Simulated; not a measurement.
**SnSe2 (model cell, started as fluorite): from the cell to its phonons**

Task: relax SnSe2 (model cell, started as fluorite), then find its harmonic phonons.

Program: an electronic-structure code. Level of theory: DFT PBEsol, scalar-relativistic, plane waves, PAW. Results are calculated unless marked as measured.

Report form: the programs' logs are mostly left out.

The structure was built from a prototype and need not be the compound's stable phase.

### Step 1. The structure

The structure is cubic, space group Fm-3m (No. 225). The conventional cell has a = 6.351 Å, b = 6.351 Å, c = 6.351 Å, α = 90.00°, β = 90.00°, γ = 90.00°. Nearest to Sn lie 8 Se at 2.75 Å. Se has 4 Sn at 2.75 Å nearest. Farther neighbours and most contacts between anions are not listed.

### Step 2. Rough relaxation

The start is far from rest, so a relaxation with loose tolerances brings it close first.

Input file input.yaml:

```yaml
crystal:
  lattice:
    - [0.0, 3.17554, 3.17554]
    - [3.17554, 0.0, 3.17554]
    - [3.17554, 3.17554, 0.0]
  atoms:
    - { symbol: Sn, position: [0.0, 0.0, 0.0] }
    - { symbol: Se, position: [0.25, 0.25, 0.25] }
    - { symbol: Se, position: [0.75, 0.75, 0.75] }
kpoints:
  mp_grid: { grid: [6, 6, 6] }
hamiltonian:
  xc: pbesol
scf:
  occupations: { method: gaussian, width: 0.1 }
output:
  forces: true
  stress: true
  eigenvalues: true
relax:
  adjacent_minimum: "off"
  f_tol: 0.05
  max_steps: 80
  cell: { stress_tol: 0.5 }
```

Run with:

```
dft run input.yaml --threads 4 --pin off --max-ram 7168MiB --backend cpu --events-out ev --progress --plain --runs-dir out
```

The job ended after 3.3 s (4 threads of Arm Neoverse V1, shared host; peak memory 0.38 GiB).

Relaxation path:

| step | energy less that of the first step (eV) | largest force component (eV/Å) | pressure (GPa) | volume (Å³) |
| --- | --- | --- | --- | --- |
| 1 | 0.0000 | 0.0000 | 15.76 | 64.04 |
| 2 | -0.5173 | 0.0000 | 2.68 | 73.88 |
| 3 | -0.5413 | 0.0000 | 0.68 | 76.27 |
| 4 | -0.5430 | 0.0000 | 0.06 | 77.13 |
| 5* | -0.5456 | 0.0000 | 0.03 | 77.13 |

Relaxation steps marked * repeat the geometry before them on a plane-wave basis chosen anew for their cell, so energy and pressure can jump there.

The run keeps the 48 symmetry operations that it works with, so distortions that break them were not tested.

| conventional cell, symmetrised | before | after | change |
| --- | --- | --- | --- |
| a (Å) | 6.351 | 6.757 | +6.4 % |
| b (Å) | 6.351 | 6.757 | +6.4 % |
| c (Å) | 6.351 | 6.757 | +6.4 % |
| volume (Å³/atom) | 21.35 | 25.71 | +20.4 % |

The relaxed structure:

```xyz
3
Lattice="0.0000 3.3785 3.3785 3.3785 0.0000 3.3785 3.3785 3.3785 0.0000" Properties=species:S:1:pos:R:3 pbc="T T T"
Sn    0.0000    0.0000    0.0000
Se    1.6893    1.6893    1.6893
Se    5.0678    5.0678    5.0678
```

Numbers from this step:

```
pressure          : 0.03284 GPa
volume per atom   : 25.71 Å³
gap on the k-mesh : 0 eV
```

In this step the volume went from 21.35 to 25.71 Å³/atom.

### Step 3. Relaxation

The cell and atoms are relaxed, since residual forces and stress would shift the frequencies.

input.yaml, the sections that differ from step 2:

```yaml
crystal:
  lattice:
    - [0.0, 3.3785009082, 3.3785009082]
    - [3.3785009082, 0.0, 3.3785009082]
    - [3.3785009082, 3.3785009082, 0.0]
  atoms:
    - { symbol: Sn, position: [0.0, 0.0, 0.0] }
    - { symbol: Se, position: [0.25, 0.25, 0.25] }
    - { symbol: Se, position: [0.75, 0.75, 0.75] }
kpoints:
  mp_grid: { grid: [12, 12, 12] }
relax:
  adjacent_minimum: "off"
  f_tol: 0.005
  max_steps: 80
  cell: { stress_tol: 0.05 }
# hamiltonian, scf, output: as in step 2
```

Wall time 5 s (4 threads); peak memory 0.47 GiB.

Little changed from the start: no atom moved by 0.005 Å and no cell edge by 0.1 %.

Numbers from this step:

* pressure: -0.01296 GPa

In this step the volume went from 25.71 to 25.71 Å³/atom.

### Step 4. Relaxing to small forces for the phonons

Phonons need a cell at rest on their own settings, so the relaxation is repeated with tight tolerances on forces and stress on the k mesh and occupations of the first response run.

input.yaml, the sections that differ from step 3:

```yaml
scf:
  occupations: { method: methfessel_paxton, width: 0.2 }
relax:
  adjacent_minimum: "off"
  f_tol: 0.001
  max_steps: 60
  cell: { stress_tol: 0.01 }
# crystal, kpoints, hamiltonian, output: as in step 3
```

It took 8.8 s on 4 threads; peak memory 0.47 GiB; 33 s of CPU time.

Little changed from the start: no atom moved by 0.005 Å and no cell edge by 0.1 %.

Numbers from this step:

| Item | Value |
| --- | --- |
| pressure | 2.06e-6 GPa |
| volume per atom | 25.69 Å³ |

The forces vanish by symmetry and the pressure is 0.000 GPa, within the tolerances set. The cell now holds 25.69 Å³/atom.

### Step 5. Zone-centre response

The zone centre comes first: it holds the modes that light can see, as far as symmetry allows. No field response is asked, since the mesh shows no gap.

input.yaml, the sections that differ from step 4:

```yaml
crystal:
  lattice:
    - [0.0, 3.377823094, 3.377823094]
    - [3.377823094, 0.0, 3.377823094]
    - [3.377823094, 3.377823094, 0.0]
  atoms:
    - { symbol: Sn, position: [0.0, 0.0, 0.0] }
    - { symbol: Se, position: [0.25, 0.25, 0.25] }
    - { symbol: Se, position: [0.75, 0.75, 0.75] }
output:
  eigenvalues: true
phonons:
  method: dfpt
# kpoints, hamiltonian, scf: as in step 4
# relax: removed
```

Elapsed: 28 s, on 4 threads; peak memory 1.4 GiB.

Numbers from this step:

| Item | Value |
| --- | --- |
| sum-rule residual before enforcement | 1.08e-4 eV/Å² |
| point group | m-3m |
| highest optical mode at the zone centre (no LO-TO term) | 91.04 cm⁻¹ |
| lowest optical zone-centre mode | 90.41 cm⁻¹ |

Patterns of degenerate modes are one choice out of their space. The modes at Γ (shares of kinetic energy by element, %):

| mode | frequency (cm⁻¹) | symmetry | Sn % | Se % |
| --- | --- | --- | --- | --- |
| 1 | 0.0 | acoustic | 43 | 57 |
| 2 | 0.0 | acoustic | 43 | 57 |
| 3 | 0.0 | acoustic | 43 | 57 |
| 4 | 90.4 | T1u | 57 | 43 |
| 5 | 90.4 | T1u | 57 | 43 |
| 6 | 90.4 | T1u | 57 | 43 |
| 7 | 91.0 | T2g | 0 | 100 |
| 8 | 91.0 | T2g | 0 | 100 |
| 9 | 91.0 | T2g | 0 | 100 |

Displacements in mode 6 (90.4 cm⁻¹), the largest set to 1:
```
Sn1  0.00  1.00  0.00
Se2  0.00 -0.75  0.00
Se3  0.00 -0.75  0.00
```

Displacements in mode 8 (91.0 cm⁻¹), the largest set to 1:
```
Sn1  0.00  0.00  0.00
Se2  0.25  1.00 -0.56
Se3 -0.25 -1.00  0.56
```

Before it was imposed, the acoustic sum rule was missed by 1.1e-4 eV/Å². Small misses are needed for a sound result but don't prove that mesh and cutoff are converged. The lowest optical mode is real, 90.4 cm⁻¹.

### Step 6. The dispersion

Stability and thermal properties need the whole zone. Linear response on a 4×4×4 q mesh gives force constants as far as a supercell of that size would.

Edit input.yaml of step 5 so:

```diff
@@ -19 +19,8 @@
   method: dfpt
+  qmesh: [4, 4, 4]
+  temperatures: { t_max: 1000, t_step: 50 }
+  qpath:
+    path:
+      - [[0.0, 0.0, 0.0], [0.5, 0.0, 0.5], [0.625, 0.25, 0.625]]
+      - [[0.375, 0.375, 0.75], [0.0, 0.0, 0.0], [0.5, 0.5, 0.5], [0.5, 0.25, 0.75], [0.5, 0.0, 0.5]]
+    npoints: 10
```

Run time: 27 min. Hardware: 4 threads; peak memory 5.5 GiB.

This step gave:

| Quantity | Value |
| --- | --- |
| sum-rule residual before enforcement | 1.05e-4 eV/Å² |
| lowest frequency on the path | -160.3 cm⁻¹ |
| highest frequency on the path or at a solved wavevector | 105.4 cm⁻¹ |
| lowest mode on the q mesh (acoustic modes at Γ apart) | -160.3 cm⁻¹ |

Frequencies (cm⁻¹) solved at each irreducible wavevector; negative means imaginary. Frequencies by wavevector, by row:

| q in reciprocal lattice units | star | mode 1 | mode 2 | mode 3 | mode 4 | mode 5 | mode 6 | mode 7 | mode 8 | mode 9 |
| --- | --- | --- | --- | --- | --- | --- | --- | --- | --- | --- |
| 0 0 0 | 1 | 0 | 0 | 0 | 90.4 | 90.4 | 90.4 | 91 | 91 | 91 |
| 0 0 0.25 | 8 | -45.2 | -45.2 | -19.9 | 43.1 | 77.9 | 77.9 | 81.2 | 88.7 | 88.7 |
| 0 0 -0.5 | 4 | -84.4 | -56.5 | -56.5 | -42.8 | 62 | 62 | 87.5 | 87.5 | 89 |
| 0 0.25 0.25 | 6 | -47.1 | -31.9 | -31.9 | 44.2 | 58.6 | 58.6 | 82.1 | 104 | 104 |
| 0 0.25 -0.5 | 24 | -107.1 | -70.2 | -55.1 | 19.6 | 34.4 | 51.4 | 87.5 | 99.3 | 103.8 |
| 0 0.25 -0.25 | 12 | -61.1 | -39.6 | -30 | 17.6 | 50.6 | 55.9 | 85.7 | 95.6 | 103.3 |
| 0 -0.5 -0.5 | 3 | -160.3 | -44.7 | -44.7 | -37.4 | -37.4 | 74.2 | 79.2 | 96.8 | 96.8 |
| 0.25 -0.5 -0.25 | 6 | -114.5 | -68.4 | -40.2 | -20.4 | -20.4 | 58.2 | 88.3 | 88.3 | 98.1 |

Interpolated from a 4×4×4 q mesh. The phonon branches at the labelled points (cm⁻¹):

| point | branch 1 | branch 2 | branch 3 | branch 4 | branch 5 | branch 6 | branch 7 | branch 8 | branch 9 |
| --- | --- | --- | --- | --- | --- | --- | --- | --- | --- |
| Γ | 0 | 0 | 0 | 90 | 90 | 90 | 91 | 91 | 91 |
| halfway | -47 | -32 | -32 | 44 | 59 | 59 | 82 | 104 | 104 |
| X | -160 | -45 | -45 | -37 | -37 | 74 | 79 | 97 | 97 |
| halfway | -150 | -58 | -50 | -36 | -32 | 69 | 82 | 96 | 99 |
| U | -124 | -66 | -49 | -35 | -11 | 59 | 85 | 97 | 101 |
| jump to K | -124 | -66 | -49 | -35 | -11 | 59 | 85 | 97 | 101 |
| halfway | -42 | -30 | 18 | 34 | 50 | 75 | 87 | 90 | 99 |
| Γ | 0 | 0 | 0 | 90 | 90 | 90 | 91 | 91 | 91 |
| halfway | -45 | -45 | -20 | 43 | 78 | 78 | 81 | 89 | 89 |
| L | -84 | -56 | -56 | -43 | 62 | 62 | 88 | 88 | 89 |
| halfway | -92 | -69 | -49 | 30 | 38 | 42 | 88 | 94 | 104 |
| W | -114 | -68 | -40 | -20 | -20 | 58 | 88 | 88 | 98 |
| halfway | -140 | -58 | -55 | -42 | -16 | 65 | 84 | 97 | 98 |
| X | -160 | -45 | -45 | -37 | -37 | 74 | 79 | 97 | 97 |

Tetrahedra on a 16×16×16 mesh, mean over bins of 5 cm-1. Interpolated from a 4×4×4 q mesh. Phonon density of states against wavenumber; read off at these points:

| wavenumber (cm⁻¹) | phonon density of states (1/cm⁻¹/cell) |
| --- | --- |
| -162 | 0 |
| -158 | 6.6e-4 |
| -148 | 0.00246 |
| -142 | 0.00309 |
| -132 | 0.00463 |
| -128 | 0.00555 |
| -118 | 0.00869 |
| -112 | 0.0113 |
| -102 | 0.0108 |
| -98 | 0.0104 |
| -88 | 0.00974 |
| -82 | 0.0120 |
| -72 | 0.0173 |
| -68 | 0.0473 |
| -62 | 0.0472 |
| -52 | 0.0970 |
| -48 | 0.0732 |
| -38 | 0.0396 |
| -32 | 0.0301 |
| -22 | 0.0187 |
| -18 | 0.0145 |
| -8 | 0.0126 |
| -2 | 0.0127 |
| 8 | 0.0138 |
| 12 | 0.0186 |
| 18 | 0.0219 |
| 28 | 0.0333 |
| 32 | 0.0308 |
| 42 | 0.0321 |
| 48 | 0.0473 |
| 52 | 0.0693 |
| 58 | 0.0663 |
| 62 | 0.0486 |
| 72 | 0.0212 |
| 78 | 0.0129 |
| 88 | 0.189 |
| 92 | 0.100 |
| 102 | 0.154 |
| 108 | 8.7e-4 |

The partial phonon density of states has structure finer than the step of the table below, so its rows give means over 10 cm⁻¹, whole bins alone (the curve runs from -168 to 118 cm⁻¹). Peaks (cm⁻¹: height): Se -52.9: 0.0743, 58.9: 0.0482, 102.1: 0.0873; Sn -42.1: 0.0179, 49.8: 0.0244, 87.7: 0.117.

Phonopy on the run's constants, 15x15x15 mesh, Gaussian sigma 2.0 cm-1. Interpolated from a 4×4×4 q mesh. Partial phonon density of states against wavenumber; means over each step; values in 1/cm⁻¹/cell:

| wavenumber (cm⁻¹) | Se | Sn |
| --- | --- | --- |
| -160 | 5.4e-4 | 0 |
| -150 | 0.00238 | 0 |
| -140 | 0.00349 | 0 |
| -130 | 0.00464 | 0 |
| -120 | 0.00873 | 1.1e-5 |
| -110 | 0.0102 | 2.9e-5 |
| -100 | 0.0106 | 6.0e-5 |
| -90 | 0.0100 | 9.1e-5 |
| -80 | 0.0130 | 4.2e-4 |
| -70 | 0.0284 | 0.00255 |
| -60 | 0.0454 | 0.00656 |
| -50 | 0.0616 | 0.0162 |
| -40 | 0.0344 | 0.0166 |
| -30 | 0.0188 | 0.0105 |
| -20 | 0.0134 | 0.00714 |
| -10 | 0.00582 | 0.00459 |
| 0 | 0.00270 | 0.00189 |
| 10 | 0.00864 | 0.00380 |
| 20 | 0.0155 | 0.00857 |
| 30 | 0.0249 | 0.0111 |
| 40 | 0.0222 | 0.0109 |
| 50 | 0.0391 | 0.0189 |
| 60 | 0.0419 | 0.0134 |
| 70 | 0.0216 | 0.00635 |
| 80 | 0.0160 | 0.0229 |
| 90 | 0.0505 | 0.0808 |
| 100 | 0.0760 | 0.0508 |
| 110 | 0.00947 | 0.00556 |

Symmetry leaves 8 wavevectors to solve. The lowest mode among them, the acoustic zeros apart, lies at q = (0, -0.5, -0.5) and is imaginary, 160.3i cm⁻¹, so the energy falls along it.

### Step 7. Another isotope, element Se, natural mass 78.971 amu

An isotope changes the mass and not the force constants, so no new electronic calculation is needed; the shifts show which modes move this element.

The same force constants with the mass of Se changed from 78.971 to 81.917 u (phonopy, no LO-TO term). Both lists are sorted by frequency; levels can cross, so a row need not hold one and the same mode. Modes under 3 cm⁻¹ are left out. Isotope shifts, by row:

| q | rank | natural mass (cm⁻¹) | changed mass (cm⁻¹) |
| --- | --- | --- | --- |
| 0 0 0 | 4 | 90.41 | 89.39 |
| 0 0 0 | 5 | 90.41 | 89.39 |
| 0 0 0 | 6 | 90.41 | 89.39 |
| 0 0 0 | 7 | 91.04 | 89.71 |
| 0 0 0 | 8 | 91.04 | 89.71 |
| 0 0 0 | 9 | 91.04 | 89.71 |
| 0 0 0.25 | 1 | -45.25 | -44.68 |
| 0 0 0.25 | 2 | -45.25 | -44.68 |
| 0 0 0.25 | 3 | -19.88 | -19.54 |
| 0 0 0.25 | 4 | 43.12 | 42.53 |
| 0 0 0.25 | 5 | 77.93 | 76.93 |
| 0 0 0.25 | 6 | 77.93 | 76.93 |
| 0 0 0.25 | 7 | 81.15 | 80.68 |
| 0 0 0.25 | 8 | 88.69 | 87.73 |
| 0 0 0.25 | 9 | 88.69 | 87.73 |
| 0 0 -0.5 | 1 | -84.42 | -82.89 |
| 0 0 -0.5 | 2 | -56.48 | -55.79 |
| 0 0 -0.5 | 3 | -56.48 | -55.79 |
| 0 0 -0.5 | 4 | -42.77 | -42.06 |
| 0 0 -0.5 | 5 | 62.02 | 60.89 |
| 0 0 -0.5 | 6 | 62.02 | 60.89 |
| 0 0 -0.5 | 7 | 87.55 | 87.02 |
| 0 0 -0.5 | 8 | 87.55 | 87.02 |
| 0 0 -0.5 | 9 | 89 | 88.88 |
| 0 0.25 0.25 | 1 | -47.09 | -46.24 |
| 0 0.25 0.25 | 2 | -31.93 | -31.55 |
| 0 0.25 0.25 | 3 | -31.93 | -31.55 |
| 0 0.25 0.25 | 4 | 44.23 | 43.68 |
| 0 0.25 0.25 | 5 | 58.62 | 57.91 |
| 0 0.25 0.25 | 6 | 58.62 | 57.91 |
| 0 0.25 0.25 | 7 | 82.1 | 81.63 |
| 0 0.25 0.25 | 8 | 104 | 102.7 |
| 0 0.25 0.25 | 9 | 104 | 102.7 |

A mode of this element alone would shift by -1.81 %. The highest zone-centre frequency without the field goes from 91.0 to 89.7 cm⁻¹ (-1.5 %). The product of the frequency ratios over all optical modes at Γ is 0.925; the product rule, (m/m′)^(3k/2) (M′/M)^(3/2) with k = 2 such atoms and M the mass of the cell, gives 0.925.

### Step 8. Another isotope, element Sn, natural mass 118.71 amu

The same for Sn, from 118.71 to 123.91 u.

A mode of this element alone would shift by -2.12 %. The highest zone-centre frequency without the field goes from 91.0 to 91.0 cm⁻¹ (+0.0 %). The product of the frequency ratios over all optical modes at Γ is 0.964; the product rule, (m/m′)^(3k/2) (M′/M)^(3/2) with k = 1 such atoms and M the mass of the cell, gives 0.964.

### Step 9. Summary of results

```yaml
space_group_after_relaxation_within_0p01_a: Fm-3m
volume_per_atom: 25.7 Å³
electronic_character: no gap on this mesh
highest_optical_mode_at_the_zone_centre_no_lo_to_term: 91.0 cm⁻¹
lowest_optical_zone_centre_mode: 90.4 cm⁻¹
lowest_mode_on_the_q_mesh_acoustic_modes_at_gamma_apart: -160 cm⁻¹
highest_frequency_on_the_path_or_at_a_solved_wavevector: 105 cm⁻¹
imaginary_modes_on_the_4x4x4_q_mesh: yes
```

In words: Modes are clearly imaginary (beyond 10i cm⁻¹) at 7 of the 8 irreducible wavevectors, most at q = (0, -0.5, -0.5) (160.3i cm⁻¹), so this structure is not a minimum of the energy. The optical modes at Γ span 90 to 91 cm⁻¹. The highest mode in this list at Γ, 91.0 cm⁻¹, is mostly motion of Se (100 % of the kinetic energy). With no gap, or one that is small against the smearing, the frequencies hang on the k mesh and the smearing, most of all near Kohn anomalies. Spin-orbit coupling is left out, which can matter for the heavy elements here. A phonon run warned that its eigensolver left some bands unconverged in a pass. The starting cell was built on a prototype and not taken from a measurement, so the phase need not exist. These are harmonic frequencies at zero temperature: anharmonic shifts, linewidths and thermal expansion are left out.

[Logs are printed without paths, hosts, clocks, repeated set-up lines and the standing remarks that a program may print on its own settings, such as how far it seeks lower states.]

[Hosts, paths, dates, database ids (printed as entryN), source tags and the programs' standing remarks are cut or masked in the printed files.]
